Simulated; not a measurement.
# Phonon-limited resistivity of Ta2Al in the C11b ordering, part 2 of 5

Each step names its level of theory.

So far. Step 2 (Rough relaxation): The largest force is now 0.0065 eV/Å and the largest stress component 0.21 GPa. Step 3 (Relaxation): The largest force is now 9.1e-5 eV/Å and the largest stress component 0.0011 GPa.

The structure was built from a prototype and need not be the compound's stable phase.

## Step 4: Tight relaxation

Level of this step: DFT PBEsol, scalar-relativistic, plane waves, PAW.

No force is left; the cell is relaxed once more with another smearing and tight thresholds.

The input, input.yaml:

```yaml
crystal:
  lattice:
    - [3.4083770833, 0.0, 0.0]
    - [0.0, 3.4083770833, 0.0]
    - [1.7041885416, 1.7041885416, 4.3991514951]
  atoms:
    - { symbol: Al, position: [0.0, 0.0, 0.0] }
    - { symbol: Ta, position: [0.6681881966, 0.6681881966, 0.6636236068] }
    - { symbol: Ta, position: [0.3318118034, 0.3318118034, 0.3363763932] }
kpoints:
  mp_grid: { grid: [8, 8, 8] }
hamiltonian:
  xc: pbesol
scf:
  occupations: { method: methfessel_paxton, width: 0.2 }
output:
  forces: true
  stress: true
  eigenvalues: true
relax:
  adjacent_minimum: "off"
  f_tol: 0.001
  max_steps: 60
  cell: { stress_tol: 0.01 }
```

Command:

```sh
$ dft run input.yaml --threads 4 --pin off --max-ram 8192MiB --backend cpu --events-out ev --progress --plain --runs-dir out
```

Numbers of over 12 decimals in the logs are rounded to 6 here.

Log:

```text
[the first part of the log is left out]
  E_paw        = -17000.314162  (= ΣΔE_a)
  E_vpaw       = -234.525981  (= ΣTr[D̂ρ^β])
  E_aug_tail   = 0.000280  (compensation charges beyond the density's cutoff)
  E_ewald      = -2530.808100
  E_core_change = 0.446432  (= ΣΔE_core)
  E_smearing   = -0.003095  (= −TS)
  E_closure    = 0.000000  (closes the sum)
  Σ components = -20137.874403   (vs F -20137.874403, Δ=0.00e0)
--- Forces (eV/Å), atoms counted from 1 ---
  atom   1  Al     0.00000000     0.00000000     0.00000000
[...]
0.000000       0.000000       0.004282
  P = ⅓ Tr σ = 0.0058 GPa (0.058 kbar)
--- Band table (eV; the first three rows and the last of 59) ---
[...]
--- Relaxed structure (5 steps of the walk, 5 accepted, 1 SCFs on fresh bases) ---
[...]
cell:  # Å, volume = 51.0841 Å³
    - [3.409078, 0, 1.9373542894358854e-11]
    - [0, 3.409078, 1.9373543122952385e-11]
    - [1.704539, 1.704539, 4.395533]
  atoms:
    - { symbol: Al, position: [0, 0, 0] }
    - { symbol: Ta, position: [0.668007, 0.668007, 0.663986] }
    - { symbol: Ta, position: [0.331993, 0.331993, 0.336014] }
```

Elapsed: 5.3 s, on 4 threads of Arm Neoverse V1, shared host; peak memory 0.38 GiB.

Little changed from the start: no atom moved by 0.005 Å and no cell edge by 0.1 %.

Numbers from this step:

- pressure: 0.005800 GPa
- volume per atom: 17.03 Å³

The largest force is now 3.2e-5 eV/Å and the largest stress component 0.0066 GPa, small enough for phonons.

## Step 5: Phonons: q 2×2×2, k 6×6×6

Before any scattering is computed, the phonons show whether the structure is a minimum.

The input, input.yaml:

```yaml
crystal:
  lattice:
    - [3.4090784622, 0.0, 0.0]
    - [0.0, 3.4090784622, 0.0]
    - [1.7045392311, 1.7045392311, 4.3955329149]
  atoms:
    - { symbol: Al, position: [0.0, 0.0, 0.0] }
    - { symbol: Ta, position: [0.6680069301, 0.6680069301, 0.6639861398] }
    - { symbol: Ta, position: [0.3319930699, 0.3319930699, 0.3360138602] }
kpoints:
  mp_grid: { grid: [6, 6, 6] }
hamiltonian:
  xc: pbesol
scf:
  occupations: { method: methfessel_paxton, width: 0.2 }
output:
  eigenvalues: true
phonons:
  method: dfpt
  qmesh: [2, 2, 2]
  temperatures: { t_max: 1000, t_step: 50 }
  qpath:
    path:
      - [[0.0, 0.0, 0.0], [0.5, 0.5, 0.5], [0.5, 0.5, 0.75], [0.5, 0.0, 0.5], [0.0, 0.0, 0.0], [0.0, 0.0, 0.5], [0.42480985, 0.0, 0.71240493]]
      - [[0.57519015, 0.0, 0.28759507], [0.0, 0.0, 0.0]]
      - [[0.5, 0.5, 0.5], [0.57519015, 0.42480985, 0.5]]
      - [[0.42480985, 0.42480985, 0.92480985], [0.0, 0.0, 0.5]]
    npoints: 10
```

Log:

```text
[...]
Crystal: 3 atoms, lattice volume = 51.084 Å³
Basis set: ecut = 420 eV, 1015 PW (Γ), exchange–correlation on 72×72×72 points (8 copies of the dense FFT grid, shifted against one another)
Bands: 19, of which v1, the nominal top of the filled ones, is band 15 counted from 1 (14 counted from 0)
Symmetry: 16 space group operations
k-points: 30 of 216
[...]
SCF iter   1: F=—  HF=-20137.878989 eV  |F-HF|=—  |Δ(HF+E_count)|=         —  Δρ=4.68e-3  dr2=8.11e-3  ethr=1.77e-3  ⟨swp⟩=5.0  Hψ=2640  notcnv=0
[...]
SCF iter   8: F=-20137.877191 eV  HF=-20137.877191 eV  |F-HF|=1.09e-11  |Δ(HF+E_count)|=  1.09e-11  S|Δr|=    0.00e0  Δρ=4.26e-8  dr2=7.65e-13  ethr=1.00e-12  ⟨swp⟩=5.8  Hψ=2303  notcnv=0
SCF 1 converged in 8 iterations: F = -20137.877191 eV  dr2 = 7.65e-13
[...]
phonons: the bands overlap, so this run is a metal and interpolates without the dipole-dipole term. If the crystal is really an insulator or semiconductor, its LO-TO splitting is missing
NSCF: frozen V_eff on 30 k-points
[...]
DFPT response loops at q = (0, 0, 0) (fractional): preconditioner auto → Kerker (q_TF=auto, 2.483 Å⁻¹) (partly filled bands, converged f_vac=0.000); β = 1.00, the filter's whole step (`scf.mixing.beta` (0.50) is not read by the response loops under this deck's `scf.mixing.preconditioner`; to damp them name `kerker` or `kerker_dos`, under which they read `scf.mixing.beta`, and type it under 1.00, their step now; both keys bind the ground state too); Broyden in place of MSR1
[...]
SCF converged after 8 iterations
Stability not checked: this state was not tested for a lower state beside it, because cold or Methfessel-Paxton smearing, or corrected tetrahedra, fill the levels in a way that the test cannot read (fill_not_monotonic; see scf.lower_state_search)
Free energy (F): -20137.877191 eV
[...]
Internal energy: -20137.869428 eV  (E = F + TS)
E sigma→0 (E₀):  -20137.875250 eV
Entropy (-TS):   -0.007763 eV (-2.588 meV/atom)
Fermi energy:    15.582590 eV
Step filling:    the computed levels leave a gap of 0.0425 eV = 0.2 smearing widths at the electron count; against every level under it full and every level over it empty, smearing changes F+E_penalty+E_count by -1.442 meV and its σ→0 estimate by +0.499 meV
[...]
--- Band table (eV; the first three rows and the last of 30) ---
  k-point 0: bands = [... 11 lower, 14.5539, 15.7479, 15.7479, 15.8191, 16.1264, 17.0819, 17.0819, 19.4621]
  k-point 1: bands = [... 11 lower, 14.1852, 15.6793, 15.6793, 16.1931, 16.2300, 17.3423, 17.3423, 20.1253]
  k-point 2: bands = [... 11 lower, 13.4461, 15.5625, 15.5625, 16.3400, 17.0675, 18.0542, 18.0542, 20.0478]
  k-point 29: bands = [... 11 lower, 12.6125, 14.9369, 15.0469, 15.7658, 17.6441, 18.7673, 18.9986, 19.4633]
--- Phonons (Γ-DFPT): 4 representative perturbations + reference (Σ response iterations 12) ---
  ASR residual: 8.549e-6 → 0.000e0 eV/Å²; symmetrization residual: 3.119e-6 eV/Å²
  ASR residual per site (eV/Å²): 1.60e-6 8.55e-6 8.55e-6
  Γ frequencies (cm⁻¹): 0.00 0.00 0.00 138.72 138.72 142.00 286.54 286.54 309.85
--- Phonons (arbitrary-q DFPT): 4 irreducible q on the 2×2×2 mesh ---
  q = [0.0000, 0.0000, 0.0000] (star 1, of the zone-centre solve; hermiticity 6.99e-7, symmetrization 2.31e-13): -0.00 -0.00 0.00 138.72 138.72 142.00 286.54 286.54 309.85
  q = [0.0000, 0.0000, -0.5000] (star 1, 4 solved perturbations in 152 linear systems a pass and spin channel, the states on 46 of 216 k-point pairs; hermiticity 3.75e-7, symmetrization 5.60e-14): 81.44 81.44 116.55 119.64 119.64 177.33 290.85 290.85 300.84
  q = [0.0000, -0.5000, 0.0000] (star 4, 6 solved perturbations on 68 of 216 k-point pairs; hermiticity 1.41e-4, symmetrization 4.07e-5): 89.71 104.89 111.74 129.76 142.82 150.93 281.35 285.38 311.56
[...]
sum rule: each row above includes the acoustic sum rule's correction from the zone centre's row sums; it moved no ω² by more than (0.13 cm⁻¹)²
  mesh force constants: q→R imaginary residual 1.51e-17; ASR residual 8.549e-6 → 0.000e0 eV/Å²; symmetrization residual 1.998e-15 eV/Å²
  interpolated dispersion: 94 rows × 9 modes
  density of states and harmonic sums: on the 20×20×14 q-mesh, interpolated from the force constants of a 2×2×2 supercell (no non-analytic term)
  largest difference from the sums on the solved wave vectors: F 6.83e-2 eV, S 1.01e-4 and C_V 3.23e-5 eV/K
  zero-point energy: 0.098030 eV/cell   skipped modes (ω ≤ 0): 3   left out of the sums: 5.95e-5 of the cell's modes: C_V's classical limit lies that fraction below 3 k_B per atom; for a crystal, a wire or a layer, F and S can be off by more, and a phonons.interpolated_qmesh denser along its periods is the remedy for the sampling
```

Elapsed: 26 s, on 4 threads; peak memory 0.57 GiB.

Numbers from this step:

* zero point energy: 0.09803 eV/cell
* share of imaginary modes in the plain interpolation between solved wavevectors: 0
* highest frequency, solved or plainly interpolated: 313.2 cm⁻¹
* Debye temperature (second moment): 364 K

Solved on the 2×2×2 mesh alone; all other wavevectors are interpolated. The phonon branches at the labelled points (cm⁻¹):

```
     point  branch 1  branch 2  branch 3  branch 4  branch 5  branch 6  branch 7  branch 8  branch 9
         Γ         0         0         0       139       139       142       286       286       310
   halfway        41        96       112       120       137       159       280       287       312
         X        22       111       119       133       142       169       283       287       313
   halfway        37        90       132       137       144       165       284       286       313
         P        63        63       132       144       154       154       285       285       313
   halfway        81        93       121       136       141       156       283       285       312
         N        90       105       112       130       143       151       281       285       312
   halfway        58        83       103       127       131       144       283       287       310
         Γ         0         0         0       139       139       142       286       286       310
   halfway        52        52        81       132       132       161       289       289       306
         M        81        81       117       120       120       177       291       291       301
   halfway        88        89       104       130       139       166       288       289       305
         S        76       104       136       136       138       145       283       285       311
jump to S0        76       104       136       136       138       145       283       285       311
   halfway        79        88       102       116       129       147       282       287       311
         Γ         0         0         0       139       139       142       286       286       310
 jump to X        22       111       119       133       142       169       283       287       313
   halfway        33       111       119       132       143       167       283       287       313
         R        54       111       119       130       143       164       283       288       313
 jump to G        54       111       119       130       143       164       283       288       313
   halfway       101       101       115       122       137       160       282       292       308
         M        81        81       117       120       120       177       291       291       301
```

The phonon branches as a text plot (rows in cm⁻¹; labels by their first letter):

```
    307 |********************************************************
    294 |                            ********           *********
    281 |****************************        ******************
    268 |
    254 |
    241 |
    228 |
    215 |
    202 |
    189 |
    176 |                              *****                  ***
    163 |    ********                 *     *          ***  **
    150 | *** ***   *************    *       *******     ***
    137 |**  *  ************* * *******    ******   *****  *****
    124 |  *** *  **   **  ******      *******  ****   **********
    111 |   *******      *******        ***     ****   ******  **
     98 |  * *     *     **  * **      *   ***** ***      * ***
     85 |   *       *   ******  *     * ******  *  *          ***
     72 | *           ***     ** *     *      **         *
     59 |  *         **         *     *             *
     46 | *  **     *            **  *              **  *
     33 |* **  **  *             **  *               *
     20 |**      **               ***                 **
      7 |*                         **
         Γ        X  P      N      Γ     M    S|S     ΓR|G      M
```

Lowest modes at the softest wavevector of the mesh. The modes at q = (0.500, 0.500, 0.000) (shares of kinetic energy by element, %):

```
mode  frequency (cm⁻¹)  Al %  Ta %
   1              22.0    14    86
   2             111.3     0   100
   3             118.8    20    80
   4             133.4     0   100
   5             142.5     1    99
   6             168.6     0   100
```

Displacements in mode 1 (22.0 cm⁻¹), the largest set to 1, in the home cell:
```
Al1 -1.00 -1.00  0.00
Ta2 -0.68 -0.68  0.00
Ta3 -0.68 -0.68  0.00
```

Displacements in mode 5 (142.5 cm⁻¹), the largest set to 1, in the home cell:
```
Al1  0.00  0.00 -0.30
Ta2  0.00  0.00 -1.00
Ta3  0.00  0.00 -1.00
```

Among the solved wavevectors the lowest mode, translations apart, is 22 cm⁻¹, so these are real on this k mesh.

## Step 6: Resistivity: q 2×2×2, k 6×6×6, scattering 8×8×8

The cheapest meshes give a first estimate and the cost of a run.

Changes to input.yaml since step 5:

```diff
@@ -28 +28,5 @@
     npoints: 10
+  electrical_resistivity:
+    mesh: [8, 8, 8]
+    temperatures: [20.0, 50.0, 77.0, 100.0, 150.0, 200.0, 300.0, 400.0, 600.0, 800.0]
+  electron_occupations: "off"
```

Log:

```text
[...]
Crystal: 3 atoms, lattice volume = 51.084 Å³
Basis set: ecut = 420 eV, 1015 PW (Γ), exchange–correlation on 72×72×72 points (8 copies of the dense FFT grid, shifted against one another)
Bands: 19, of which v1, the nominal top of the filled ones, is band 15 counted from 1 (14 counted from 0)
Symmetry: 16 space group operations
k-points: 30 of 216
[...]
SCF iter   1: F=—  HF=-20137.878989 eV  |F-HF|=—  |Δ(HF+E_count)|=         —  Δρ=4.68e-3  dr2=8.11e-3  ethr=1.77e-3  ⟨swp⟩=5.0  Hψ=2640  notcnv=0
[...]
SCF iter   8: F=-20137.877191 eV  HF=-20137.877191 eV  |F-HF|=1.09e-11  |Δ(HF+E_count)|=  1.09e-11  S|Δr|=    0.00e0  Δρ=4.26e-8  dr2=7.65e-13  ethr=1.00e-12  ⟨swp⟩=5.8  Hψ=2303  notcnv=0
SCF 1 converged in 8 iterations: F = -20137.877191 eV  dr2 = 7.65e-13
[...]
SCF iter   1: F=—  HF=-20137.878989 eV  |F-HF|=—  |Δ(HF+E_count)|=         —  Δρ=4.68e-3  dr2=8.11e-3  ethr=1.77e-3  ⟨swp⟩=5.0  Hψ=2640  notcnv=0
[...]
SCF iter   8: F=-20137.877191 eV  HF=-20137.877191 eV  |F-HF|=3.64e-12  |Δ(HF+E_count)|=  1.09e-11  S|Δr|=    0.00e0  Δρ=4.27e-8  dr2=7.70e-13  ethr=1.00e-12  ⟨swp⟩=3.0  Hψ=1215  notcnv=0
SCF 2 converged in 8 iterations: F = -20137.877191 eV  dr2 = 7.70e-13
[...]
SCF converged after 8 iterations
[...]
Free energy (F): -20137.877191 eV
[...]
Internal energy: -20137.869428 eV  (E = F + TS)
E sigma→0 (E₀):  -20137.875250 eV
Entropy (-TS):   -0.007763 eV (-2.588 meV/atom)
Fermi energy:    15.582590 eV
[...]
--- Band table (eV; the first three rows and the last of 30) ---
  k-point 0: bands = [... 11 lower, 14.5539, 15.7479, 15.7479, 15.8191, 16.1264, 17.0819, 17.0819, 19.4621]
  k-point 1: bands = [... 11 lower, 14.1852, 15.6793, 15.6793, 16.1931, 16.2300, 17.3423, 17.3423, 20.1253]
  k-point 2: bands = [... 11 lower, 13.4461, 15.5625, 15.5625, 16.3400, 17.0675, 18.0542, 18.0542, 20.0478]
  k-point 29: bands = [... 11 lower, 12.6125, 14.9369, 15.0469, 15.7658, 17.6441, 18.7673, 18.9986, 19.4633]
[...]
ASR residual: 1.114e-5 → 0.000e0 eV/Å²; symmetrization residual: 5.570e-8 eV/Å²
  ASR residual per site (eV/Å²): 6.52e-6 1.11e-5 1.11e-5
  Γ frequencies (cm⁻¹): 0.00 0.00 0.00 138.72 138.72 142.00 286.54 286.54 309.85
--- Phonons (arbitrary-q DFPT): 4 irreducible q on the 2×2×2 mesh ---
[...]
interpolated dispersion: 94 rows × 9 modes
[...]
--- Electrical resistivity: potentials and phonons of a 2×2×2 supercell ---
  scattering by harmonic phonons alone, with no dipole-dipole term; scattering by other electrons, impurities, surfaces and spin disorder is left out, and so is spin–orbit coupling
  the resistivity is that of a variational response, whose dependence on the energy is improved iteratively
  at the Fermi level of each mesh (of a tensor a third of its trace):
           mesh   spin    states/(eV spin)  plasma energy (eV)         λ      λ_tr    ħω_log (meV)
          8×8×8                     1.4827              4.4188    0.6914    0.7264          12.004
          4×4×4                     1.6752              4.0098    0.9727    0.8763           8.711
  resistivity on the deck's mesh, µΩ·cm:
     T (K)       trace/3  mesh converged            xx            yy            zz    lowest order   relaxation time
     20.00     1.6222e-1              no     1.5316e-1     1.5316e-1     1.8035e-1       2.6930e-1         2.0434e-1
     50.00      2.9931e0              no      3.0000e0      3.0000e0      2.9793e0        3.5768e0          3.2441e0
     77.00      7.2958e0              no      7.4495e0      7.4495e0      6.9882e0        7.9934e0          7.6940e0
    100.00      1.1137e1              no      1.1440e1      1.1440e1      1.0529e1        1.1892e1          1.1647e1
    150.00      1.9343e1              no      1.9970e1      1.9970e1      1.8089e1        2.0312e1          2.0098e1
    200.00      2.7343e1              no      2.8285e1      2.8285e1      2.5461e1        2.8607e1          2.8347e1
    300.00      4.3003e1              no      4.4561e1      4.4561e1      3.9887e1        4.4937e1          4.4498e1
    400.00      5.8336e1              no      6.0507e1      6.0507e1      5.3994e1        6.1009e1          6.0301e1
    600.00      8.8115e1              no      9.1569e1      9.1569e1      8.1207e1        9.2576e1          9.0934e1
    800.00      1.1681e2              no      1.2175e2      1.2175e2      1.0695e2        1.2343e2          1.2034e2
  mean free path at 20 K (of a tensor a third of its trace): 900 nm by what each carries, 638 by the Fermi surface alone
  Hall coefficient in a weak field at 20 K (a third of the trace): -8.670e-10 m³/C (how far it moves between the two finest meshes is not known); by each state's relaxation time: -1.210e-9 m³/C; by a constant relaxation time: -4.074e-10 m³/C
[...]
the resistivity times a path that all electrons share, by the Fermi surface of the deck's mesh alone (a third of the trace): 1.022e-15 Ω·m²
  not converged in the mesh (λ; λ_tr; the resistivity at 20 K by 94.09 %; the resistivity at 50 K by 70.30 %; the resistivity at 77 K by 65.61 %; the resistivity at 100 K by 64.94 %; the resistivity at 150 K by 65.92 %; the resistivity at 200 K by 66.49 %; the resistivity at 300 K by 66.15 %; the resistivity at 400 K by 63.99 %; the resistivity at 600 K by 57.94 %; the resistivity at 800 K by 52.99 %): between neighb [...]
  vibrations of 8 cells: unjudged by the run; compare a larger repeat
  the changes of the potential over all sites missed a rigid shift's by 0.00 % (the site terms' by 0.01 %)
  between the force constants' wavevectors the phonons are obtained by Fourier interpolation alone: phonons.electron_occupations is off
```

Elapsed: 55 s, on 4 threads; peak memory 0.75 GiB; 3.4 min of CPU time.

This step gave:

- resistivity at 300 K: 43 μΩ cm, mean of the axes
- coupling constant λ: 0.6914
- density of states at the Fermi level: 1.483 states/eV a spin and cell
- log mean phonon energy ħω_log: 12 meV
- transport coupling constant λ_tr: 0.7206, 0.7206, 0.7381 (xx, yy, zz)
- Drude plasma energy: 4.31, 4.31, 4.629 eV (xx, yy, zz)
- resistivity times mean free path: 10.98, 10.98, 8.697 × 10⁻¹⁶ Ω m² (xx, yy, zz)
- second-moment phonon energy ħω₂: 15.72 meV, from the broadened α²F curve

Resistivity, by row:

```
T (K)  ρ_xx (μΩ cm)    ρ_yy    ρ_zz  ρ by Ziman's lowest order, mean  ρ by relaxation times, mean  within 2 % of the coarser mesh
   20        0.1532  0.1532  0.1803                           0.2693                       0.2043                              no
   50             3       3   2.979                            3.577                        3.244                              no
   77          7.45    7.45   6.988                            7.993                        7.694                              no
  100         11.44   11.44   10.53                            11.89                        11.65                              no
  150         19.97   19.97   18.09                            20.31                         20.1                              no
  200         28.28   28.28   25.46                            28.61                        28.35                              no
  300         44.56   44.56   39.89                            44.94                         44.5                              no
  400         60.51   60.51   53.99                            61.01                         60.3                              no
  600         91.57   91.57   81.21                            92.58                        90.93                              no
  800         121.7   121.7   106.9                            123.4                        120.3                              no
```

Some states were left unconverged by the eigensolver. By its own test the run is not converged in the mesh. λ = 0.691 and 43 μΩ cm at 300 K. The run's own test puts 66 % between its two finest meshes on the component of the resistivity at 300 K that moves most, so it is not converged. By the run's own test λ moves by 41 % between its two finest scattering meshes.

(Continued in part 3 of 5.)

[Logs are printed without paths, hosts, clocks, repeated set-up lines and the standing remarks that a program may print on its own settings, such as how far it seeks lower states.]

[Hosts, paths, dates, database ids (printed as entryN), source tags and the programs' standing remarks are cut or masked in the printed files.]
